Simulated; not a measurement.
**How the conductance of NbN/AlN/NbN changes with thickness**

Wanted: T(E), the conductance and its decay constant for NbN/AlN/NbN. Both electrodes are NbN rock salt(111); the barrier is AlN wurtzite(0001) (whole bilayers). In the first transport cell, after relaxation, the nearest pair of electrode and barrier is Nb–N at 2.12 Å, along the normal, at the lower face and Nb–N at 2.92 Å, along the normal, at the upper one. All share a net of side 3.125 Å, which strains the lower electrode by +0.0 % and the barrier by -0.2 %, against typed lattice constants near PBE's. The first steps treat the bulk electrodes alone.

Method: PBE DFT, plane waves, PAW files, in the first sound run; inputs show where later runs differ.

This is a report of a sequence of runs, with most program output left out.

### Step 1. Set-up

The structure is cubic, space group Fm-3m (No. 225). Conventional cell: a = 4.420 Å, b = 4.420 Å, c = 4.420 Å, α = 90.00°, β = 90.00°, γ = 90.00°. Nb has 6 N at 2.21 Å nearest. N has 6 Nb at 2.21 Å nearest. Farther neighbours and most contacts between anions are not listed.

### Step 2. Layer spacing of the electrode

The electrode is held to the junction's net and relaxed along the normal; its spacing is used for the ideal lead layers.

File input.yaml:

```yaml
crystal:
  lattice:
    - [3.125, 0.0, 0.0]
    - [-1.5625, 2.7063293868, 0.0]
    - [0.0, 0.0, 7.6563709557]
  atoms:
    - { symbol: Nb, position: [0.0, 0.0, 0.0] }
    - { symbol: "N", position: [0.3333333333, 0.6666666667, 0.1666666667] }
    - { symbol: Nb, position: [0.6666666667, 0.3333333333, 0.3333333333] }
    - { symbol: "N", position: [0.0, 0.0, 0.5] }
    - { symbol: Nb, position: [0.3333333333, 0.6666666667, 0.6666666667] }
    - { symbol: "N", position: [0.6666666667, 0.3333333333, 0.8333333333] }
kpoints:
  mp_grid: { grid: [12, 12, 4] }
scf:
  occupations: { method: fermi_dirac, width: 0.1 }
  max_iter: 150
hamiltonian:
  xc: pbe
relax:
  f_tol: 0.01
  max_steps: 40
  cell: { fix: [a, b, angles] }
```

Launch:

```sh
> dft run input.yaml --threads 4 --pin off --max-ram 12288MiB --backend cpu --events-out ev --progress --plain --runs-dir out
```

Wall time 6.2 s (4 threads of Arm Neoverse V1, shared host); peak memory 0.47 GiB.

Little changed from the start: no atom moved by 0.005 Å and no cell edge by 0.1 %.

This step gave:

```yaml
free_energy: -14814.6800 eV
fermi_energy: 20.17 eV
pressure: 0.3672 GPa
```

### Step 3. Relaxing the interfaces

System of this step: NbN/AlN/NbN. The cell holds 16 atoms: 8 N, 4 Nb and 4 Al. Its edges and angles: a = 3.125 Å, b = 3.125 Å, c = 36.458 Å, α = 90.0°, β = 90.0°, γ = 120.0°. Vacuum lies along c.

Tunnelling depends exponentially on distance, so the interfaces are relaxed first. A short slab in vacuum serves: only the barrier and the layers next to it are taken over, and later cells can add or drop layers in the barrier's middle. The dipole correction removes the field that unlike faces would set up across the vacuum.

File input.yaml:

```yaml
crystal:
  lattice:
    - [3.125, 0.0, 0.0]
    - [-1.5625, 2.7063293868, 0.0]
    - [0.0, 0.0, 36.4582300953]
  atoms:
    - { symbol: "N", position: [0.0, 0.0, 0.2194291928] }
    - { symbol: Nb, position: [0.33333333, 0.66666667, 0.2544298448] }
    - { symbol: "N", position: [0.66666667, 0.33333333, 0.2894304969] }
    - { symbol: Nb, position: [0.0, 0.0, 0.3244311489] }
    - { symbol: "N", position: [0.0, 0.0, 0.3902599068] }
    - { symbol: Al, position: [0.33333333, 0.66666667, 0.4065257096] }
    - { symbol: "N", position: [0.33333333, 0.66666667, 0.4591828002] }
    - { symbol: Al, position: [0.0, 0.0, 0.4754486031] }
    - { symbol: "N", position: [0.0, 0.0, 0.5281056937] }
    - { symbol: Al, position: [0.33333333, 0.66666667, 0.5443714966] }
    - { symbol: "N", position: [0.33333333, 0.66666667, 0.5970285872] }
    - { symbol: Al, position: [0.0, 0.0, 0.6132943901] }
    - { symbol: Nb, position: [0.33333333, 0.66666667, 0.6755688511] }
    - { symbol: "N", position: [0.66666667, 0.33333333, 0.7105695031] }
    - { symbol: Nb, position: [0.0, 0.0, 0.7455701552] }
    - { symbol: "N", position: [0.33333333, 0.66666667, 0.7805708072] }
kpoints:
  mp_grid: { grid: [8, 8, 1] }
scf:
  occupations: { method: fermi_dirac, width: 0.1 }
  max_iter: 150
hamiltonian:
  xc: pbe
efield:
  axis: 3
  dipole_correction: true
relax:
  f_tol: 0.04
  max_steps: 60
output:
  forces: true
```

The job ended after 25 s (4 threads; peak memory 0.8 GiB; 97 s of CPU time).

The steps of the relaxation:

```csv
step,energy less that of the first step (eV),largest force component (eV/Å)
1,0.0000,4.6058
2,-1.9062,1.4669
3,-2.1714,0.2223
4,-2.2040,0.1909
5,-2.2096,0.0375
6,-2.2096,0.0374
```

Forces are held to the 6 operations that the run works with; a distortion that breaks them can't arise in this run.

The atoms that moved most (Å):

```csv
atom,dx,dy,dz,length
N1,0.000,0.000,0.519,0.519
N16,0.000,0.000,-0.356,0.356
Nb4,0.000,0.000,0.242,0.242
N3,0.000,0.000,0.228,0.228
Nb2,0.000,0.000,0.153,0.153
Al10,0.000,0.000,-0.110,0.110
Al8,0.000,0.000,-0.102,0.102
N11,0.000,0.000,-0.100,0.100
```

Numbers from this step:

```
free energy               : -23446.7414 eV
Fermi energy              : 5.476 eV
work function, upper face : 5.631 eV
work function, lower face : 5.907 eV
dipole moment             : 0.01291 e·Å
dipole field              : 0.007575 V/Å
```

The largest force component on a free atom ends at 0.037 eV/Å. The work functions of the outer faces are 5.91 and 5.63 eV.

### Step 4. The open system: T(E)

This step: PBE DFT, plane waves, PAW files; ballistic transmission by layer matching between semi-infinite leads.

System of this step: NbN/AlN/NbN. The cell holds 38 atoms: 16 Nb, 18 N and 4 Al. Cell: a = 3.125 Å, b = 3.125 Å, c = 62.252 Å, α = 90.0°, β = 90.0°, γ = 120.0°. Regions: left electrode, 15 atoms (8 Nb and 7 N); barrier, 8 atoms (4 N and 4 Al); right electrode, 15 atoms (8 Nb and 7 N). Vacuum lies along c.

The relaxed core is set between ideal electrode layers (this cell holds 8 atomic planes between the electrodes; where that differs from the relaxed slab, whole periods were copied in or cut out without a new relaxation), which the solver continues as semi-infinite leads. A wide energy window on a coarse mesh (12×12) shows where the Fermi level lies against the barrier's bands; the projected density of states shows how far the metals' states reach in.

File input.yaml:

```yaml
crystal:
  lattice:
    - [3.125, 0.0, 0.0]
    - [-1.5625, 2.7063293868, 0.0]
    - [0.0, 0.0, 62.2519120014]
  atoms:
    - { symbol: Nb, position: [0.33333333, 0.66666667, 0.1124463454] }
    - { symbol: "N", position: [0.66666667, 0.33333333, 0.1329519643] }
    - { symbol: Nb, position: [0.0, 0.0, 0.1534575833] }
    - { symbol: "N", position: [0.33333333, 0.66666667, 0.1739632022] }
    - { symbol: Nb, position: [0.66666667, 0.33333333, 0.1944688211] }
    - { symbol: "N", position: [0.0, 0.0, 0.21497444] }
    - { symbol: Nb, position: [0.33333333, 0.66666667, 0.2354800589] }
    - { symbol: "N", position: [0.66666667, 0.33333333, 0.2559856778] }
    - { symbol: Nb, position: [0.0, 0.0, 0.2764912968] }
    - { symbol: "N", position: [0.33333333, 0.66666667, 0.2969969157] }
    - { symbol: Nb, position: [0.66666667, 0.33333333, 0.3175025346] }
    - { symbol: "N", position: [0.0, 0.0, 0.3380081535] }
    - { symbol: Nb, position: [0.33333333, 0.66666667, 0.3585137724] }
    - { symbol: "N", position: [0.66666667, 0.33333333, 0.3790193914] }
    - { symbol: Nb, position: [0.0, 0.0, 0.3997396223] }
    - { symbol: "N", position: [0.0, 0.0, 0.433803115] }
    - { symbol: Al, position: [0.33333333, 0.66666667, 0.4424141092] }
    - { symbol: "N", position: [0.33333333, 0.66666667, 0.4735108549] }
    - { symbol: Al, position: [0.0, 0.0, 0.482669852] }
    - { symbol: "N", position: [0.0, 0.0, 0.5137123972] }
    - { symbol: Al, position: [0.33333333, 0.66666667, 0.5228955325] }
    - { symbol: "N", position: [0.33333333, 0.66666667, 0.5539036979] }
    - { symbol: Al, position: [0.0, 0.0, 0.5636254364] }
    - { symbol: Nb, position: [0.33333333, 0.66666667, 0.6008661718] }
    - { symbol: "N", position: [0.66666667, 0.33333333, 0.6209806086] }
    - { symbol: Nb, position: [0.0, 0.0, 0.6414862276] }
    - { symbol: "N", position: [0.33333333, 0.66666667, 0.6619918465] }
    - { symbol: Nb, position: [0.66666667, 0.33333333, 0.6824974654] }
    - { symbol: "N", position: [0.0, 0.0, 0.7030030843] }
    - { symbol: Nb, position: [0.33333333, 0.66666667, 0.7235087032] }
    - { symbol: "N", position: [0.66666667, 0.33333333, 0.7440143222] }
    - { symbol: Nb, position: [0.0, 0.0, 0.7645199411] }
    - { symbol: "N", position: [0.33333333, 0.66666667, 0.78502556] }
    - { symbol: Nb, position: [0.66666667, 0.33333333, 0.8055311789] }
    - { symbol: "N", position: [0.0, 0.0, 0.8260367978] }
    - { symbol: Nb, position: [0.33333333, 0.66666667, 0.8465424167] }
    - { symbol: "N", position: [0.66666667, 0.33333333, 0.8670480357] }
    - { symbol: Nb, position: [0.0, 0.0, 0.8875536546] }
kpoints:
  mp_grid: { grid: [12, 12, 1] }
scf:
  occupations: { method: fermi_dirac, width: 0.1 }
  max_iter: 150
hamiltonian:
  xc: pbe
output:
  transmission:
    kmesh: [12, 12]
    e_range: [-2.5, 2.5]
    de: 0.1
    leads: [[6, 8], [30, 32]]
  dos: { projected: true, e_range: [-6, 5], de: 0.05 }
  write_potential: true
  write_density: true
  volumetric_format: npy
  elf: true
```

The job ended after 3 min (4 threads; peak memory 3.4 GiB).

Numbers from this step:

- free energy: -81933.0517 eV
- Fermi energy: 13.42 eV
- level to which the leads are filled: 0 eV from the Fermi level
- transmission at the Fermi level (a spin, zone mean): 0.001268
- channels of the lower lead: 1.847
- channels of the upper lead: 1.764
- potential step in the lower lead: 17.3 meV
- potential step in the upper lead: 15.6 meV

One spin. Table of transmission, zone mean by energy, zero at the Fermi level:

```csv
energy (eV),"transmission, zone mean"
-2.50,0.00188
-2.30,0.00142
-2.00,0.00843
-1.80,0.00215
-1.50,4.5e-4
-1.30,4.6e-4
-1.10,4.4e-4
-0.80,4.6e-4
-0.60,7.1e-4
-0.40,9.1e-4
-0.10,7.0e-4
0.00,0.00127
0.10,8.6e-4
0.40,5.3e-4
0.60,4.4e-4
0.80,5.1e-4
1.10,4.0e-4
1.30,5.1e-4
1.50,6.3e-4
1.80,0.00148
2.00,6.9e-4
2.30,5.6e-4
2.50,3.9e-4
```

One spin. Table of open channels, zone mean by energy, zero at the Fermi level:

```csv
energy (eV),lower lead,upper lead
-2.50,0.729,0.729
-2.30,0.729,0.729
-2.20,0.938,0.854
-2.00,0.938,0.938
-1.80,1.04,1.04
-1.60,1.21,1.21
-1.50,1.25,1.25
-1.30,1.33,1.33
-1.10,1.33,1.33
-0.90,1.54,1.46
-0.80,1.54,1.54
-0.60,1.67,1.67
-0.40,1.83,1.83
-0.30,1.88,1.88
-0.10,1.97,1.97
0.00,1.85,1.76
0.10,1.93,1.93
0.30,1.89,1.89
0.40,2.01,2.01
0.60,2.06,2.06
0.80,2.35,2.35
0.90,2.35,2.35
1.10,2.43,2.43
1.30,2.56,2.64
1.50,2.58,2.58
1.60,2.77,2.69
1.80,2.52,2.52
2.00,2.24,2.24
2.20,1.87,1.95
2.30,1.74,1.74
2.50,1.62,1.62
```

Transmission over k1 and k2. At 0.0000 eV from the Fermi level.

Ten even steps from '_' (0.00 × 1e-3) to '@' (5.43 × 1e-3):
```
__@@________@@__++::::++
@@______________@@::__::
::____::....::____::::::
@@____....__....____@@++
______..__....__..______
__@@__::....::....::__@@
________..__....__..____
@@++@@____....__....____
::::::::____::....::____
@@::__::@@______________
__++::::++__@@________@@
____@@::@@______@@::@@__
```
Columns: k1 (b1) from -0.5 to 0.417; rows upwards: k2 (b2) from -0.5 to 0.417.

Open channels of the lower lead over k1 and k2. At 0.0000 eV from the Fermi level.

Values, 12 rows by 12 columns:
```
1.00 1.00 2.00 1.00 1.00 2.00 1.00 1.00 1.00 2.00 2.00 1.00
1.00 2.00 1.00 2.00 1.00 2.00 1.00 2.00 1.00 2.00 0.00 2.00
2.00 1.00 2.00 3.00 3.00 3.00 3.00 2.00 1.00 2.00 2.00 2.00
1.00 1.00 1.00 3.00 3.00 3.00 3.00 3.00 1.00 1.00 1.00 1.00
1.00 2.00 2.00 3.00 3.00 4.00 4.00 3.00 3.00 2.00 2.00 1.00
1.00 1.00 1.00 3.00 3.00 4.00 5.00 4.00 3.00 3.00 1.00 1.00
1.00 1.00 2.00 2.00 3.00 3.00 4.00 4.00 3.00 3.00 2.00 2.00
1.00 1.00 1.00 1.00 1.00 3.00 3.00 3.00 3.00 3.00 1.00 1.00
2.00 2.00 2.00 2.00 1.00 2.00 3.00 3.00 3.00 3.00 2.00 1.00
1.00 2.00 0.00 2.00 1.00 2.00 1.00 2.00 1.00 2.00 1.00 2.00
1.00 1.00 2.00 2.00 1.00 1.00 1.00 2.00 1.00 1.00 2.00 1.00
1.00 1.00 1.00 2.00 1.00 1.00 1.00 1.00 1.00 2.00 1.00 1.00
```
Columns: k1 (b1) from -0.5 to 0.417; rows upwards: k2 (b2) from -0.5 to 0.417.

Projected DOS an atom over height of the atomic layer and energy from the Fermi level. Layers: Nb N Nb N Nb N Nb N Nb N Nb N Nb N Nb N Al N Al N Al N Al Nb N Nb N Nb N Nb N Nb N Nb N Nb N Nb; projections on atoms miss part of the total, and the computed bands can run out at the top of the range; a column is the mean of 3 neighbouring layers, the last of those left over.

Ten even steps from '_' (0.01 states/eV) to '@' (1.71 states/eV), each cell a mean:
```
**==**==**____::==**==**==
@@++%%++**____--++%%++@@**
##--**--++____--==**--****
++--==--==____----++--++++
++::==::==____::::==::====
==::--::==____::::--::----
++::--::==____::::--::--**
==..::..--____....::..::**
--..::..--____....::..::==
--..::..::________::....--
::..::..::____::......::::
..__..__..____++..........
..__..__....__::..____....
..______..==::::....__..__
________..%%--::__________
__________++==--__________
__________==--::__________
__..__..__--::::____..____
..::..::::--::--::..::::..
::--::----::..::--::--::--
====--====::..--==--==--++
**%%%%%%**::..::%%%%@@**##
```
Columns: height of the atomic layer (Å) from 8.28 to 54.6 (not evenly spaced); rows upwards: energy from the Fermi level (eV) from -6 to 2.2.

Valence density in the ca plane at fractional y = 0.000, with atoms of Nb and N and Al within 0.2 Å of it. It is the smooth field of the valence electrons, not physical close to the nuclei.

Ten even steps from '0' (0.1 e/Å³) to '9' (5.0 e/Å³), each cell a mean:
```
00014641000001599621366200000000014652000000
00001210000000244200122100000000001220000000
00000000000000000000000000000000000000000000
11100000111010000000000000000000000000000000
01100000110000000000000000000000000000000000
00000100000000112100011000000000000110000000
00013431000001378410244100000000012431000000
00025752000001799721476300000000025762000000
```
Columns run along c (16.0 Å, from fractional 0.31 to 0.57 of the cell), rows up along a (3.1 Å). Atoms in or near the plane, at fractional coordinates: N at (0.34, 0.00), Nb at (0.40, 0.00), N at (0.43, 0.00), Al at (0.48, 0.00), N at (0.51, 0.00), Al at (0.56, 0.00).

Electrostatic potential energy in the ca plane at fractional y = 0.000, with atoms of Nb and N and Al within 0.2 Å of it. With pseudopotentials it is smooth inside the atoms' cores, unlike the true potential.

Ten even steps from '0' (-48 eV) to '9' (15 eV), each cell a mean:
```
99977877851179998778779999999850002799999720
99987778997799999877789999999974236899999987
99999899999989999998999987789998788999877899
99999999999878999999999976689999999998766899
99999999999888999999999987789999899998767899
99998789999999999987899998899987567999888899
99977777974489999777779999999962004799999853
99878987840069998789879999999840001699999710
```
Columns run along c (16.0 Å, from fractional 0.45 to 0.71 of the cell; values clipped at the 3rd and 97th percentile), rows up along a (3.1 Å). Atoms in or near the plane, at fractional coordinates: Al at (0.48, 0.00), N at (0.51, 0.00), Al at (0.56, 0.00), Nb at (0.64, 0.00), N at (0.70, 0.00).

ELF in the ca plane at fractional y = 0.000, with atoms of Nb and N and Al within 0.2 Å of it. It is the smooth field of the valence electrons, not physical close to the nuclei.

Ten even steps from '0' (0.00) to '9' (0.78), each cell a mean:
```
00000000000124678876432279688322226976983222
00000000000013455433223237973232213799842123
00000000000012332233225532222553232245323225
00000000000011222244326863225873254222135326
00000000000011222234226752124763243223234225
00000000000012343322124323542342122478522224
00000000000123567654322259996222225999962222
00000000000124678987532288379312237942984222
```
Columns run along c (16.0 Å, from fractional 0.00 to 0.26 of the cell), rows up along a (3.1 Å). Atoms in or near the plane, at fractional coordinates: Nb at (0.15, 0.00), N at (0.21, 0.00).

At the Fermi level the transmission is 0.0013, as a zone mean for one spin on this coarse mesh. At the Fermi level the layers of this cell's barrier hold from 0.0054 to 0.10 states an eV and atom. In the worse lead the potential repeats within 17 meV, which the program lets pass.

[end of part 1 of 3]

[Logs are printed without paths, hosts, clocks, repeated set-up lines and the standing remarks that a program may print on its own settings, such as how far it seeks lower states.]

[Hosts, paths, dates, database ids (printed as entryN), source tags and the programs' standing remarks are cut or masked in the printed files.]
